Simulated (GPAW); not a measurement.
Records of electronic-structure calculations.

Se on a S site in MoS2 monolayer: the Se K absorption edge. The cell holds 21 atoms: 7 Mo, 1 Se and 13 S. Cell: a = 8.413 Å, b = 8.413 Å, c = 12.730 Å, α = 90.0°, β = 90.0°, γ = 60.0°. It derives from MoS2. Se on a S site, neutral, in a 21-site supercell of MoS2 monolayer, atoms relaxed. Vacuum lies along c. The calculation used X-ray absorption from dipole matrix elements to empty bands, plane-wave PAW PBE (and 2 further levels or steps) in GPAW 26.7.0, with absorber element Se, edge K, core hole XCH, cutoff 400 eV, 2×2×1 k-mesh, smearing width 0.04 eV, charge keyword -1 e, hole distance 8.413 Å, k mesh spectrum 2×2×1, empty bands 253, core width tabulated 2.33 eV in one of its runs. The absorber and edge are Se K, atom 8 of the ground-state input (counted from 1), the surroundings are 3 Mo at 2.53 Å (pyramidal; the defect atom itself) and the highest intensity below 20 eV is 0.6 eV above the zero, height 1.99. It took 7 runs, 19 min in all on 4 MPI ranks of Arm Neoverse V2, shared host (the runs of this entry). The Se K edge of atom 8, with 3 Mo at 2.53 Å (pyramidal; the defect atom itself), has its highest intensity of the first 20 eV at 0.6 eV above the zero, 2.0 times the mean level of the first 20 eV (Gaussian full width 2.33 eV up to 4 eV, rising linearly to 3.5 eV at 25 eV). The S K spectra of the 2 sites differ in shape by up to 4 % r.m.s. after the best shift, and their zeros spread over 0.03 eV. The script folds with a Gaussian, whereas the core hole's own line is a Lorentzian, so the onset is too steep and the first peak too high. The mesh is coarse (0.43 Å⁻¹ between points), so small maxima may be mesh ripples.

[Hosts, paths, dates, database ids (printed as entryN), source tags and the programs' standing remarks are cut or masked in the printed files.]

[Lists of maxima count a maximum above −3 eV only where it reaches 4 % of the highest in the window and stands out from its surroundings by 2 % of it (1.5 % where it reaches 55 %); shoulders and weaker maxima are passed over, and of the rest the first, up to two pre-edge ones and the few strongest are named.]
